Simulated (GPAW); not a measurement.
# 1T-NbTe2 monolayer: simulated STM images, part 2 of 2

Wanted: filled- and empty-state images of 1T-NbTe2 monolayer, with its work function.

GPAW 26.7.0; GPAW, PAW setups; layer in a repeated cell with vacuum, relaxation of atoms and in-plane cell (the session's first sound run).

So far. Step 2 (Relaxing the atoms): The relaxation lowered the energy of the cell by 0.612 eV (energies extrapolated to zero smearing; the optimiser's log prints free energies). The largest force left on a free atom is 0.0016 eV/Å.

**3. Plane waves, PBE (continued)**

Level of this step: GPAW, PAW setups; slab in vacuum (GPAW).

Local density of states summed over the bias window over a1 and a2. Sample bias -1 V, constant height 4.0 Å over the top atom.

Ten even steps from '0' (6.22 × 1e-6 arbitrary) to '9' (9.38 × 1e-6 arbitrary):
```
001234566665432100
012345677765432100
123456788765432100
234567888765432111
345678998765432112
456789998765432123
567889988765422224
567888887654322234
567777776554322345
566666665543222345
555555554432222344
444444443322222334
333333322222222223
222222222222222222
111111122333322111
000011223444322110
000012344554432100
000123455555432100
```
Columns: a1 from 0 to 0.944; rows upwards: a2 from 0 to 0.944.

Tip height over the top atom over a1 and a2. Sample bias 1.5 V, constant current at the mean current 4.0 Å over the top atom.

Ten even steps from '_' (3.950 Å) to '@' (4.035 Å):
```
____..--==++**##%%%%##**++==--..____
....--==++**##%%%%%%##**++==--....__
::--==++**##%%%%%%%%##**++==--::....
--==++**##%%@@@@@@%%##**++==--::::::
==++**##%%@@@@@@@@%%##**++==--------
****##%%@@@@@@@@@@%%##****====--====
####%%%%@@@@@@@@%%%%####**++====++**
##%%%%%%@@@@@@%%%%%%##****++++++****
%%%%%%%%%%%%%%%%%%%%##************##
######################**********####
##************##********************
**++++++++++************++**********
==============++++************++++==
------------====++**********++====--
::....::::----==++********++==----::
..__....::--==++****##****++==--::..
______..::--==****####****==--::..__
____..::--==**####%%####**==--::..__
```
Columns: a1 from 0 to 0.944; rows upwards: a2 from 0 to 0.944.

Local density of states summed over the bias window over a1 and a2. Sample bias 1.5 V, constant height 4.0 Å over the top atom.

Ten even steps from '0' (2.24 × 1e-5 arbitrary) to '9' (2.73 × 1e-5 arbitrary):
```
001245677776542100
112356778776532110
123567888876532111
345678898876543222
456789999876543223
567889998876543334
677899998776544445
778889888776544456
777888877766555566
777777777666555666
666666666665555666
555555555555555555
443344444555555444
322233344555554433
111122344566544322
101122345666543221
000123456666543210
001134567776543110
```
Columns: a1 from 0 to 0.944; rows upwards: a2 from 0 to 0.944.

The potential is flat to 2.7e-4 eV/Å where it is read, so the vacuum is wide enough.

**4. A changed run**

One more run, with changed settings.

Contents of run.py:

```python
import json
import numpy as np
from ase import Atoms
from gpaw import GPAW, PW

slab = Atoms(
    ['Te', 'Nb', 'Te'],
    positions=[
        [1.82342, 1.05275, 7.00000],
        [-0.00000, 0.00000, 8.85944],
        [0.00000, 2.10551, 10.71889]],
    cell=[[3.64684, 0.0, 0.0], [-1.82342, 3.15826, 0.0], [0.0, 0.0, 17.7189]],
    pbc=[True, True, False])

slab.calc = GPAW(mode=PW(60), xc='PBE', kpts={'size': (9, 9, 1), 'gamma': True},
                 occupations={'name': 'fermi-dirac', 'width': 0.05}, nbands='160%',
                 convergence={'density': 1e-05}, maxiter=75,
                 poissonsolver={'dipolelayer': 'xy'},
                 symmetry={'tolerance': 1e-3}, txt='slab.txt')
result = {}
energy = slab.get_potential_energy()
fermi = slab.calc.get_fermi_level()
v = slab.calc.get_electrostatic_potential().mean((0, 1)) - fermi
n = slab.calc.get_pseudo_density().mean((0, 1))
L = slab.cell[2, 2]
z = np.arange(len(v)) * L / len(v)
low, high = slab.positions[:, 2].min(), slab.positions[:, 2].max()
below, above = np.interp([low - 4.8, high + 4.8], z, v)
slopes = [np.interp(x, z, np.gradient(v, z)) for x in (low - 4.8, high + 4.8)]
eps = np.array([[slab.calc.get_eigenvalues(k, s) for k in range(len(slab.calc.get_ibz_k_points()))]
                for s in range(slab.calc.get_number_of_spins())]) - fermi
top, bottom = eps[eps < 0].max(), eps[eps > 0].min()
dipole = slab.get_dipole_moment()[2]
print(f'energy {energy:.4f} eV, Fermi level {fermi:.4f} eV, dipole {dipole:.5f} e A')
print(f'potential 4.8 A off the faces, from the Fermi level: lower {below:.4f} eV, upper {above:.4f} eV')
print(f'slope of the potential there: lower {slopes[0]:.5f}, upper {slopes[1]:.5f} eV/A')
print(f'nearest levels on the mesh: {top:.4f} and {bottom:.4f} eV')
print('magnetic moment', round(slab.get_magnetic_moment(), 3))
result.update(energy=energy, fermi=fermi, dipole=dipole, below=below, above=above, slopes=slopes, edges=[top, bottom],
              z=z.tolist(), v=v.tolist(), n=n.tolist(), positions=slab.positions.tolist(),
              forces=slab.get_forces(apply_constraint=False).tolist(), moments=slab.get_magnetic_moments().tolist())
json.dump(result, open('result.json', 'w'))
```

The run is started by

```bash
> OMP_NUM_THREADS=1 OPENBLAS_NUM_THREADS=1 python run.py
```

What it wrote:

```text
energy 59.4484 eV, Fermi level 0.6839 eV, dipole -0.00068 e A
potential 4.8 A off the faces, from the Fermi level: lower 5.1837 eV, upper 5.1865 eV
slope of the potential there: lower -0.12278, upper 0.12278 eV/A
nearest levels on the mesh: -0.1694 and 0.0232 eV
magnetic moment 0.0
```

Run time: 1.9 s. Hardware: 1 thread of AMD EPYC 9R45 (Zen 5), shared host; peak memory 0.12 GiB.

The run finished. A setting was moved off its sound value on purpose, so it serves as a test and not as the result.

The fault put into the input: a cutoff far too low (ecut = 60).

**5. Results**

* work function, both faces: 4.61 eV
* dipole along the normal: -6.6e-4 e Å, near the numerical noise
* corrugation at -2 V: 0.246 Å
* corrugation at -1 V: 0.176 Å
* corrugation at 1.5 V: 0.0855 Å

What this shows: The corrugation at constant current is largest at -2 V, where the tip height varies by 0.25 Å over the cell. Negative sample bias images filled states, positive bias empty ones. The images are of Tersoff-Hamann type: an s-wave tip, no tip-sample forces, heights closer than in a microscope. The starting lattice was a guess from atomic radii; the relaxation moved it by -11 %. The small printed dipole stands for a step of 10 meV from the lower to the upper face, and the probes find 2.5 meV; values this small are near the numerical noise of both. The cell holds an odd number of electrons, so without spin polarisation it must come out metallic and without a moment, whatever its true state. The layer's cell and atoms come from the relaxation; spin-orbit coupling and temperature are left out.

[Logs are printed without paths, hosts, clocks, repeated set-up lines and the standing remarks that a program may print on its own settings, such as how far it seeks lower states.]

[Hosts, paths, dates, database ids (printed as entryN), source tags and the programs' standing remarks are cut or masked in the printed files.]
